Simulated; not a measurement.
**Stretching the linear K chain**

Wanted: energy, moment and open channels of the linear K chain from 12 % compression to 30 % stretch.

Main program and level: unnamed code; DFT PBE, plane waves, PAW; relaxation of a chain's period, in the first sound run; inputs show where later runs differ.

## (1) The starting structure

The cell holds 1 atom: 1 K. Cell: a = 7.500 Å, b = 7.500 Å, c = 3.776 Å, α = 90.0°, β = 90.0°, γ = 90.0°. Vacuum lies along a and b. The structure's axis is c.

## (2) The relaxed wire

Band widths follow the bond lengths, so the chain is relaxed first. The atoms and the third cell vector are free; the box across stays fixed as vacuum. Moments are seeded so that a magnetic state can form if it lies lower. A Fermi-Dirac smearing is set since the result may be a metal. The pressure printed is a third of the stress's trace over the whole box, vacuum included; only the stress along the axis is relaxed.

input.yaml

```yaml
crystal:
  lattice:
    - [7.5, 0.0, 0.0]
    - [0.0, 7.5, 0.0]
    - [0.0, 0.0, 3.7758]
  atoms:
    - { symbol: K, position: [0.5, 0.5, 0.0], spin: 0.5 }
magnetization:
  spin_polarized: true
kpoints:
  mp_grid: { grid: [1, 1, 22] }
scf:
  occupations: { method: fermi_dirac, width: 0.05 }
hamiltonian:
  xc: pbe
relax:
  cell: { fix: [a, b, alpha, beta, gamma] }
  max_steps: 60
```

On the command line:

```sh
dft run input.yaml --threads 4 --pin off --max-ram 8192MiB --backend cpu --events-out ev --progress --plain --runs-dir out
```

Numbers of over 12 decimals in the logs are rounded to 6 here.

What it wrote:

```text
Engine: dft, aarch64-unknown-linux-gnu
Pseudopotentials: kind: paw
Pseudopotential: K, paw, valence charge 9, recommended cutoff 420 eV (normal), K.paw
Functional definition: PBE
  parameter kappa = 0.804
  parameter beta = 0.066725
  exchange = pbe_x(kappa = kappa, mu = beta*pi^2/3)
  correlation = pbe_c(beta = beta)
Crystal: 1 atoms, lattice volume = 212.389 Å³
Basis set: ecut = 420 eV, 4149 PW (Γ), exchange–correlation on 108×108×54 points (8 copies of the dense FFT grid, shifted against one another)
Bands: 9, of which v1, the nominal top of the filled ones, is band 5 counted from 1 (4 counted from 0)
Symmetry: 16 space group operations
Space group: P4/mmm (ITA 123), of the structure as read, at distance tolerance 6.0e-5 Å
Magnetic group: BNS 123.339 (UNI 999), of the structure as read, at distance tolerance 6.0e-5 Å
k-points: 12 of 22
Non-local potential: K, projectors of the file, l = 0: 3, l = 1: 2, l = 2: 2
PAW form: soft (Blöchl's): semilocal exchange-correlation on the pseudo side does not see the compensation charge
PAW one-centre angular grid: K, 110 points (default); XC on 64 Gauss nodes
Initial density: superposition of atomic densities (neutral atoms: chi_scale 0, normalization atom)
Starting moments: Σ|m| = 0.5 μB on 1 of 1 site
Initial wavefunctions: pseudopotential atomic-orbital guess
Functional: x = pbe(κ = 0.804, μ = 0.219515), c = pbe(β = 0.066725)
iter 1 solved again at ethr=2.47e-4 eV; its pass at ethr=3.10e-3 eV (dr2=2.22e-2 eV) is discarded
SCF iter   1: F=—  HF=-1537.465848 eV  |F-HF|=—  |Δ(HF+E_count)|=         —  Δρ=8.11e-3 (↑8.11e-3 ↓6.50e-3)  dr2=2.16e-2  dr2_m=1.03e-1  M=0.018 μB ∫|m|=0.029 μB  β_m=0.30  ethr=2.47e-4  ⟨swp⟩=1.0  Hψ=2079  notcnv=0
preconditioner: auto → none  [insulator: Δε(μ)=0.191 eV  Ē_g=2.931 eV  σ=0.050 eV  W_gap=0.74  n_scr=8 (ndim 8)  ℏωp=2.5 eV  f_vac=0.389  D(μ)=0.52/eV (n_scr^D=0)  ε∞_Penn≈1.8]
SCF iter   2: F=—  HF=-1537.491164 eV  |F-HF|=—  |Δ(HF+E_count)|=   2.53e-2  Δρ=5.53e-3 (↑5.53e-3 ↓4.87e-3)  dr2=8.03e-3  dr2_m=5.23e-2  M=0.013 μB ∫|m|=0.021 μB  β_m=0.30  ethr=2.41e-4  ⟨swp⟩=2.6  Hψ=365  notcnv=0
SCF iter   3: F=—  HF=-1537.507746 eV  |F-HF|=—  |Δ(HF+E_count)|=   1.66e-2  Δρ=3.84e-3 (↑3.55e-3 ↓3.84e-3)  dr2=1.02e-3  dr2_m=2.64e-2  M=0.009 μB ∫|m|=0.015 μB  β_m=0.30  ethr=8.92e-5  ⟨swp⟩=2.6  Hψ=421  notcnv=0
SCF iter   4: F=—  HF=-1537.515463 eV  |F-HF|=—  |Δ(HF+E_count)|=   7.72e-3  Δρ=2.62e-3 (↑2.62e-3 ↓2.62e-3)  dr2=2.29e-5  dr2_m=1.34e-2  M=0.006 μB ∫|m|=0.011 μB  β_m=0.30  ethr=1.14e-5  ⟨swp⟩=2.5  Hψ=382  notcnv=0
SCF iter   5: F=—  HF=-1537.518806 eV  |F-HF|=—  |Δ(HF+E_count)|=   3.34e-3  Δρ=1.88e-3 (↑1.88e-3 ↓1.86e-3)  dr2=9.91e-6  dr2_m=6.79e-3  M=0.005 μB ∫|m|=0.009 μB  β_m=0.30  ethr=2.54e-7  ⟨swp⟩=2.0  Hψ=326  notcnv=0
SCF iter   6: F=—  HF=-1537.520501 eV  |F-HF|=—  |Δ(HF+E_count)|=   1.69e-3  Δρ=1.33e-3 (↑1.33e-3 ↓1.33e-3)  dr2=5.79e-7  dr2_m=3.45e-3  M=0.003 μB ∫|m|=0.006 μB  β_m=0.30  ethr=1.10e-7  ⟨swp⟩=2.0  Hψ=328  notcnv=0
Mixer restart at iter 6: flushing history
spin-set hold released at iteration 6 (site moments contracting): the magnetisation degrees of freedom join the quasi-Newton model from the next iteration; the mixer history was flushed
SCF iter   7: F=—  HF=-1537.521343 eV  |F-HF|=—  |Δ(HF+E_count)|=   8.42e-4  Δρ=9.49e-4 (↑9.49e-4 ↓9.49e-4)  dr2=3.40e-7  dr2_m=1.75e-3  M=0.002 μB ∫|m|=0.005 μB  β_m=0.65  ethr=6.43e-9  ⟨swp⟩=2.9  Hψ=394  notcnv=0
SCF iter   8: F=—  HF=-1537.522203 eV  |F-HF|=—  |Δ(HF+E_count)|=   8.60e-4  Δρ=1.37e-5 (↑1.36e-5 ↓1.37e-5)  dr2=8.21e-9  dr2_m=3.62e-7  M=0.000 μB ∫|m|=0.001 μB  β_m=0.82  ethr=3.78e-9  ⟨swp⟩=3.0  Hψ=437  notcnv=0
SCF iter   9: F=—  HF=-1537.522187 eV  |F-HF|=—  |Δ(HF+E_count)|=   1.59e-5  Δρ=4.25e-6 (↑4.09e-6 ↓4.25e-6)  dr2=7.38e-10  dr2_m=3.38e-8  M=0.000 μB ∫|m|=0.000 μB  β_m=0.91  ethr=9.12e-11  ⟨swp⟩=4.2  Hψ=594  notcnv=0
SCF iter  10: F=—  HF=-1537.522187 eV  |F-HF|=—  |Δ(HF+E_count)|=   2.19e-7  Δρ=5.95e-7 (↑5.95e-7 ↓5.07e-7)  dr2=2.36e-10  dr2_m=5.77e-10  M=0.000 μB ∫|m|=0.000 μB  β_m=0.96  ethr=8.20e-12  ⟨swp⟩=3.5  Hψ=544  notcnv=0
SCF iter  11: F=—  HF=-1537.522187 eV  |F-HF|=—  |Δ(HF+E_count)|=   1.32e-8  Δρ=2.25e-7 (↑1.89e-7 ↓2.25e-7)  dr2=1.11e-10  dr2_m=6.48e-11  M=0.000 μB ∫|m|=0.000 μB  β_m=0.94  ethr=2.62e-12  ⟨swp⟩=3.1  Hψ=452  notcnv=0
SCF iter  12: F=-1537.522187 eV  HF=-1537.522187 eV  |F-HF|=6.80e-11  |Δ(HF+E_count)|=   1.92e-9  Δρ=5.33e-8 (↑3.51e-8 ↓5.33e-8)  dr2=1.01e-11  dr2_m=1.13e-12  M=0.000 μB ∫|m|=0.000 μB  ethr=1.23e-12  ⟨swp⟩=2.5  Hψ=434  notcnv=0
WARN: the starting moments were not kept: the SCF closed with an absolute magnetisation of 3.6e-6 μB, where they sum to 0.5 μB in size (1 site). That is at most 0.1 of that sum. Measured as dr2_m measures the in/out step, that magnetisation stands 4.6e-13 eV from none, at or under the dr2_threshold of 1.0e-7 eV: it is no larger than a step whose dr2_m would equal this threshold. The system may hold no moment; this SC [...]
SCF 1 converged in 12 iterations: F = -1537.522187 eV  dr2 = 1.01e-11
  greatest PAW one-centre occupation: 0.988 electrons in one spin orbital (limit 2), on the K atom at site 0 (counted from 0), in its partial waves of l = 0
relax step   1: F+E_penalty+E_count = -1537.52218738 eV  Δ(F+E_penalty+E_count) = +0.000e0 eV  max|allowed force component| = 0.000e0 eV/Å  Δτ_max = 0.0000 Å  P = -0.156 GPa  Ω = 212.389 Å³  fix = [a, b, alpha, beta, gamma]  reactions: a -0.552, b -0.552 GPa  (12 SCF iters, dr2 threshold 1.00e-7 eV, accepted)
Crystal: 1 atoms, lattice volume = 214.455 Å³
Basis set: ecut = 420 eV, 4189 PW (Γ), exchange–correlation on 108×108×54 points (8 copies of the dense FFT grid, shifted against one another)
Initial density: handed on by an earlier stage of this run
Starting moments: Σ|m| = 0.5 μB on 1 of 1 site; this step starts from the density that it was given
Initial wavefunctions: those handed on with the density
iter 1 solved again at ethr=1.67e-7 eV; its pass at ethr=3.10e-3 eV (dr2=1.51e-5 eV) is discarded
SCF iter   1: F=—  HF=-1537.529943 eV  |F-HF|=—  |Δ(HF+E_count)|=         —  Δρ=7.43e-5 (↑7.43e-5 ↓5.27e-5)  dr2=4.21e-6  dr2_m=7.70e-6  M=-0.000 μB ∫|m|=0.001 μB  β_m=0.30  ethr=1.67e-7  ⟨swp⟩=3.2  Hψ=2263  notcnv=0
preconditioner: auto → none  [insulator: Δε(μ)=0.262 eV  Ē_g=2.907 eV  σ=0.050 eV  W_gap=0.86  n_scr=8 (ndim 8)  ℏωp=2.5 eV  f_vac=0.280  D(μ)=0.46/eV (n_scr^D=0)  ε∞_Penn≈1.8]
[...]
SCF iter   5: F=-1537.557747 eV  HF=-1537.557747 eV  |F-HF|=8.18e-9  |Δ(HF+E_count)|=   1.52e-7  Δρ=6.63e-7 (↑5.79e-7 ↓6.63e-7)  dr2=2.55e-10  dr2_m=7.55e-10  M=-0.000 μB ∫|m|=0.000 μB  β_m=0.84  ethr=2.04e-10  ⟨swp⟩=2.0  Hψ=678  notcnv=0
iter 6 did not close the SCF: its close was put off for a magnetic moment that had not settled (scf_convergence_deferred on its scf_iter line)
SCF iter   6: F=-1537.557747 eV  HF=-1537.557747 eV  |F-HF|=1.32e-9  |Δ(HF+E_count)|=   1.14e-8  Δρ=2.03e-7 (↑2.03e-7 ↓1.96e-7)  dr2=7.37e-12  dr2_m=8.13e-11  M=-0.000 μB ∫|m|=0.000 μB  β_m=0.92  ethr=2.83e-12  ⟨swp⟩=1.0  Hψ=654  notcnv=0
SCF iter   7: F=-1537.557747 eV  HF=-1537.557747 eV  |F-HF|=6.39e-11  |Δ(HF+E_count)|=   2.18e-9  Δρ=3.72e-8 (↑3.72e-8 ↓3.54e-8)  dr2=3.10e-13  dr2_m=2.62e-12  M=-0.000 μB ∫|m|=0.000 μB  ethr=1.00e-12  ⟨swp⟩=1.0  Hψ=642  notcnv=0
the starting moments were not kept: the SCF closed with an absolute magnetisation of 5.8e-6 μB, where they sum to 0.5 μB in size (1 site). That is at most 0.1 of that sum. Measured as dr2_m measures the in/out step, that magnetisation stands 1.2e-12 eV from none, at or under the dr2_threshold of 1.0e-7 eV: it is no larger than a step whose dr2_m would equal this threshold.
SCF 3 converged in 7 iterations: F = -1537.557747 eV  dr2 = 3.10e-13
relax step   3: F+E_penalty+E_count = -1537.55774688 eV  Δ(F+E_penalty+E_count) = -2.778e-2 eV  max|allowed force component| = 0.000e0 eV/Å  Δτ_max = 0.0000 Å  P = -0.245 GPa  Ω = 224.809 Å³  energy of the carried Pulay correction = -1.572e-5 eV  fix = [a, b, alpha, beta, gamma]  reactions: a -0.518, b -0.518 GPa  (7 SCF iters, dr2 threshold 1.00e-7 eV, accepted)
[...]
relax step   4: F+E_penalty+E_count = -1537.57019171 eV  Δ(F+E_penalty+E_count) = -1.244e-2 eV  max|allowed force component| = 0.000e0 eV/Å  Δτ_max = 0.0000 Å  P = -0.298 GPa  Ω = 235.092 Å³  energy of the carried Pulay correction = -2.837e-5 eV  fix = [a, b, alpha, beta, gamma]  reactions: a -0.495, b -0.495 GPa  (7 SCF iters, dr2 threshold 1.00e-7 eV, accepted)
[...]
relax step   5: F+E_penalty+E_count = -1537.57177733 eV  Δ(F+E_penalty+E_count) = -1.586e-3 eV  max|allowed force component| = 0.000e0 eV/Å  Δτ_max = 0.0000 Å  P = -0.316 GPa  Ω = 239.321 Å³  energy of the carried Pulay correction = -3.348e-5 eV  fix = [a, b, alpha, beta, gamma]  reactions: a -0.486, b -0.486 GPa  (7 SCF iters, dr2 threshold 2.31e-8 eV, accepted)
[...]
relax step   6: F+E_penalty+E_count = -1537.57190552 eV  Δ(F+E_penalty+E_count) = -1.282e-4 eV  max|allowed force component| = 0.000e0 eV/Å  Δτ_max = 0.0000 Å  P = -0.322 GPa  Ω = 240.859 Å³  energy of the carried Pulay correction = -3.533e-5 eV  fix = [a, b, alpha, beta, gamma]  reactions: a -0.483, b -0.483 GPa  (6 SCF iters, accepted)
Basis set: ecut = 420 eV, 4679 PW (Γ), exchange–correlation on 108×108×60 points (8 copies of the dense FFT grid, shifted against one another)
Initial wavefunctions: pseudopotential atomic-orbital guess (no wavefunctions were taken with the density)
iter 1 solved again at ethr=1.80e-7 eV; its pass at ethr=3.10e-3 eV (dr2=1.62e-5 eV) is discarded
SCF iter   1: F=—  HF=-1537.572139 eV  |F-HF|=—  |Δ(HF+E_count)|=         —  Δρ=1.33e-5 (↑1.33e-5 ↓1.33e-5)  dr2=2.42e-7  dr2_m=1.46e-12  M=-0.000 μB ∫|m|=0.000 μB  β_m=0.30  ethr=1.80e-7  ⟨swp⟩=3.6  Hψ=2438  notcnv=0
preconditioner: auto → none  [insulator: Δε(μ)=0.207 eV  Ē_g=2.801 eV  σ=0.050 eV  W_gap=0.78  n_scr=10 (ndim 8)  ℏωp=2.4 eV  f_vac=0.271  D(μ)=0.74/eV (n_scr^D=0)  ε∞_Penn≈1.7]
SCF iter   2: F=—  HF=-1537.572079 eV  |F-HF|=—  |Δ(HF+E_count)|=   6.03e-5  Δρ=9.12e-6 (↑9.12e-6 ↓9.12e-6)  dr2=1.05e-7  dr2_m=9.46e-13  M=-0.000 μB ∫|m|=0.000 μB  β_m=0.58  ethr=2.69e-9  ⟨swp⟩=2.1  Hψ=288  notcnv=0
SCF iter   3: F=—  HF=-1537.572087 eV  |F-HF|=—  |Δ(HF+E_count)|=   7.93e-6  Δρ=1.01e-6 (↑1.01e-6 ↓1.01e-6)  dr2=1.29e-9  dr2_m=2.45e-13  M=-0.000 μB ∫|m|=0.000 μB  β_m=0.62  ethr=1.17e-9  ⟨swp⟩=2.7  Hψ=321  notcnv=0
SCF iter   4: F=—  HF=-1537.572087 eV  |F-HF|=—  |Δ(HF+E_count)|=   1.02e-7  Δρ=1.11e-7 (↑1.08e-7 ↓1.11e-7)  dr2=6.03e-11  dr2_m=5.54e-14  M=-0.000 μB ∫|m|=0.000 μB  β_m=0.77  ethr=1.44e-11  ⟨swp⟩=2.2  Hψ=292  notcnv=0
SCF iter   5: F=-1537.572087 eV  HF=-1537.572087 eV  |F-HF|=3.87e-12  |Δ(HF+E_count)|=   3.29e-8  Δρ=9.42e-9 (↑7.66e-9 ↓9.42e-9)  dr2=1.66e-12  dr2_m=7.77e-15  M=-0.000 μB ∫|m|=0.000 μB  ethr=1.00e-12  ⟨swp⟩=5.3  Hψ=721  notcnv=0
the starting moments were not kept: the SCF closed with an absolute magnetisation of 3.5e-7 μB, where they sum to 0.5 μB in size (1 site). That is at most 0.1 of that sum. Measured as dr2_m measures the in/out step, that magnetisation stands 4.3e-15 eV from none, at or under the dr2_threshold of 1.0e-11 eV: it is no larger than a step whose dr2_m would equal this threshold.
SCF 7 converged in 5 iterations: F = -1537.572087 eV  dr2 = 1.66e-12
relax step   7: F+E_penalty+E_count = -1537.57208708 eV  Δ(F+E_penalty+E_count) = -1.816e-4 eV  max|allowed force component| = 0.000e0 eV/Å  Δτ_max = 0.0000 Å  P = -0.320 GPa  Ω = 240.859 Å³  fix = [a, b, alpha, beta, gamma]  reactions: a -0.483, b -0.483 GPa  stress off target by 6.60e-3 GPa on what of the cell is left free  SCF on the basis re-selected at this cell (its energy is not comparable with the rows above)  (5 SCF iters)
basis re-selected at this cell: Δ(F+E_penalty+E_count) = -1.816e-4 eV, ΔP = +0.002 GPa vs the last step (what re-selecting the basis moved, of the pressure what is left beyond the Pulay correction that the steps carried, after the strain that the cell walked since its last selection, with what the two solves' SCF thresholds leave and, on support functions, any second-order correction that the steps lacked; it is no measure of the basis error at this ecutwfc). The dense FFT grid was sized anew with the basis: this SCF ran on 54×54×30 points, the steps before it on 54×54×27, so part of this shift can come from that change (see relax.cell in the input reference). [rest of the remark cut]
SCF converged after 5 iterations
Magnetization: -0.0000 μB (4.5000 up, 4.5000 down)
Absolute magnetization: 0.0000 μB (∫|ρ↑−ρ↓|, with the PAW one-centre terms)
Spin contamination: 0.0000 ħ² per cell (⟨S²⟩ above its minimum at these occupations)
Per-site moments (μB) at R_I (Å): [(-7.69772205301105e-8, 1.766297)]
Free energy (F): -1537.572087 eV
Harris-Foulkes:  -1537.572087 eV  (|F-HF|=3.87e-12)
Internal energy: -1537.565360 eV  (E = F + TS)
E sigma→0 (E₀):  -1537.568724 eV
Entropy (-TS):   -0.006727 eV (-6.727 meV/atom)
Fermi energy:    -1.464893 eV
--- Per-component energies (eV) ---
  E_band       = -174.564898
  E_kinetic    = 250.894113
  E_local      = -1054.072980  (includes V_loc(G=0)·N_el)
  E_nonlocal   = 13.000047
  E_hartree    = 403.181809
  E_xc         = -132.871562
  E_vxc        = -161.873341  (∫ρ·V_xc dr)
  E_paw        = -781.826820  (= ΣΔE_a)
  E_vpaw       = -28.876370  (= ΣTr[D̂ρ^β])
  E_aug_tail   = -0.000003  (compensation charges beyond the density's cutoff)
  E_ewald      = -235.869964
  E_smearing   = -0.006727  (= −TS)
  E_closure    = -0.000000  (closes the sum)
  Σ components = -1537.572087   (vs F -1537.572087, Δ=0.00e0)
--- Forces (eV/Å), atoms counted from 1 ---
  atom   1  K      0.00000000     0.00000000     0.00000000
  max |Σ_I F_I| component: 0.00e0 eV/Å
--- Stress (GPa, compression-positive) ---
       -0.482883       0.000000       0.000000
        0.000000      -0.482883       0.000000
        0.000000       0.000000       0.006604
  P = ⅓ Tr σ = -0.3197 GPa (-3.197 kbar)
--- Relaxed structure (6 steps of the walk, 6 accepted, 1 SCFs on fresh bases) ---
  F+E_penalty+E_count = -1537.57208708 eV   max|allowed force component| = 0.000e0 eV/Å   (the final SCF, on the basis selected at the relaxed cell)
  cell:  # Å, volume = 240.8587 Å³
    - [7.5, 0.0, 0.0]
    - [0.0, 7.5, 0.0]
    - [0.0, 0.0, 4.281933]
  atoms:
    - { symbol: K, position: [0.5, 0.5, 0.0] }
```

The job ended after 6.4 s (4 threads of Arm Neoverse V2, shared host; peak memory 0.41 GiB).

Relaxation path:

```
step  energy less that of the first step (eV)  largest force component (eV/Å)  pressure (GPa)  volume (Å³)
   1                                   0.0000                          0.0000           -0.16       212.39
   2                                  -0.0078                          0.0000           -0.17       214.46
   3                                  -0.0356                          0.0000           -0.25       224.81
   4                                  -0.0480                          0.0000           -0.30       235.09
   5                                  -0.0496                          0.0000           -0.32       239.32
   6                                  -0.0497                          0.0000           -0.32       240.86
  7*                                  -0.0499                          0.0000           -0.32       240.86
```

Relaxation steps marked * repeat the geometry before them on a plane-wave basis chosen anew for their cell, so energy and pressure can jump there.

```
cell as run  before  after   change
      c (Å)   3.776  4.282  +13.4 %
```

Final coordinates:

```cif
data_structure
_symmetry_space_group_name_H-M 'P 1'
_symmetry_Int_Tables_number 1
_cell_length_a 7.5000
_cell_length_b 7.5000
_cell_length_c 4.2819
_cell_angle_alpha 90.000
_cell_angle_beta 90.000
_cell_angle_gamma 90.000
_cell_volume 240.86
loop_
_atom_site_label
_atom_site_type_symbol
_atom_site_fract_x
_atom_site_fract_y
_atom_site_fract_z
_atom_site_occupancy
K1 K 0.50000 0.50000 0.00000 1
```

Numbers from this step:

| Property | Result |
| --- | --- |
| energy at zero smearing | -1537.5687 eV |
| cell length along the wire | 4.282 Å |

The cell's length comes to 4.282 Å with no moment. That is +13 % against the start, more than a small adjustment.

The cell grew by 13.4 % in its periodic edges.

## (3) At a set period, period over the relaxed period 0.88, k-mesh 1×1×22

This step: DFT PBE, plane waves, PAW; channels and complex bands of a perfect chain.

The period is set to 0.88 times the relaxed one: shorter bonds widen the bands.

input.yaml, the sections that differ from step 2:

```yaml
crystal:
  lattice:
    - [7.5, 0.0, 0.0]
    - [0.0, 7.5, 0.0]
    - [0.0, 0.0, 3.7681008818]
  atoms:
    - { symbol: K, position: [0.5, 0.5, 0.0], spin: 0.5 }
output:
  transmission:
    e_range: [-2, 2]
    de: 0.035
    kmesh: [1, 1]
    reduced_basis: true
    leads: [[0, 0]]
  stress: true
# magnetization, kpoints, scf, hamiltonian: as in step 2
# relax: removed
```

What it wrote:

```text
[...]
Crystal: 1 atoms, lattice volume = 211.956 Å³
Basis set: ecut = 420 eV, 4149 PW (Γ)
Bands: 9, of which v1, the nominal top of the filled ones, is band 5 counted from 1 (4 counted from 0)
Symmetry: 16 space group operations
[...]
k-points: 12 of 22
[...]
Starting moments: Σ|m| = 0.5 μB on 1 of 1 site
[...]
SCF iter  11: F=-1537.520461 eV  HF=-1537.520461 eV  |F-HF|=2.00e-10  |Δ(HF+E_count)|=   1.47e-8  Δρ=7.97e-8 (↑7.97e-8 ↓5.95e-8)  dr2=1.25e-11  dr2_m=6.27e-12  M=0.000 μB ∫|m|=0.000 μB  ethr=1.00e-12  ⟨swp⟩=4.2  Hψ=640  notcnv=0
SCF 1 converged in 11 iterations: F = -1537.520461 eV  dr2 = 1.25e-11
[...]
transmission: 10 of 60 steps passed
transmission: 15 of 60 steps passed
[...]
transmission: 60 of 60 steps passed
SCF converged after 11 iterations
Magnetization: 0.0000 μB (4.5000 up, 4.5000 down)
Absolute magnetization: 0.0000 μB (∫|ρ↑−ρ↓|, with the PAW one-centre terms)
[...]
Per-site moments (μB) at R_I (Å): [(1.4090837692095755e-6, 1.554342)]
Free energy (F): -1537.520461 eV
[...]
Internal energy: -1537.516094 eV  (E = F + TS)
E sigma→0 (E₀):  -1537.518277 eV
Entropy (-TS):   -0.004367 eV (-4.367 meV/atom)
Fermi energy:    -1.247792 eV
[...]
--- Stress (GPa, compression-positive) ---
       -0.553590       0.000000       0.000000
        0.000000      -0.553590       0.000000
        0.000000       0.000000       0.648812
  P = ⅓ Tr σ = -0.1528 GPa (-1.528 kbar)
--- Band table (eV; the first three rows and the last of 24) ---
[...]
--- Transmission ---
  basis      : 497 plane waves across, 5 finite elements along
  points     : 1, standing for a mesh of 1 x 1
  filling    : by the input's occupations and mesh, since the crystals that have channels conduct as metals do. If one of these is a semiconductor, that mesh has misplaced its level
  energies   : 115 from -2.000000 to 1.990000 eV about the Fermi level, 0.035000 eV apart; the leads are filled to 0.000000 eV, and channels, transmission and decay are at -0.005000 eV
  crystal 0  : K1, at the sites [0, 0], period 3.7681 Å: whole cells are its period
    offset         : up to 0.0000 Å between an atom of the period and one for which it stands
    filled         : 4.8 meV over the level at which it is neutral
    channels       : 1.000000e0 up, 1.000000e0 down
    conductance    : 1.3774e14 S/m² at 300 K; may be off by some 0.0 % by where its bands' edges are placed, 0.0 % from the distance to neutral
```

Elapsed: 18 s, on 4 threads; peak memory 0.43 GiB; 57 s of CPU time.

In the SCF lines HF is the Harris–Foulkes energy and dr2 the Hartree energy of the density residual, in eV; the loop may stop once dr2 is under the threshold and the program's other checks hold. Hψ counts applications of the Hamiltonian.

This step gave:

- energy at zero smearing: -1537.5183 eV
- channels at the energy nearest the Fermi level, spin up: 1
- channels at the energy nearest the Fermi level, spin down: 1
- conductance of the lead as this run defines it: 1.0000 G₀
- band gap: 0 eV

Table of open channels of the lead by energy, zero at the Fermi level:

```
energy (eV)  spin up  spin down
     -0.810        0          0
     -0.600        1          1
     -0.390        1          1
     -0.215        1          1
     -0.005        1          1
      0.205        1          1
      0.415        1          1
      0.590        1          1
      0.800        1          1
      1.010        1          1
      1.185        1          1
      1.395        1          1
      1.605        1          1
      1.815        1          1
```

At the computed energy nearest the Fermi level there are 1 spin-up and 1 spin-down channels, and the thermal average gives 1.000 G₀.

(Part 1 of 3 ends here.)

[Logs are printed without paths, hosts, clocks, repeated set-up lines and the standing remarks that a program may print on its own settings, such as how far it seeks lower states.]

[Hosts, paths, dates, database ids (printed as entryN), source tags and the programs' standing remarks are cut or masked in the printed files.]
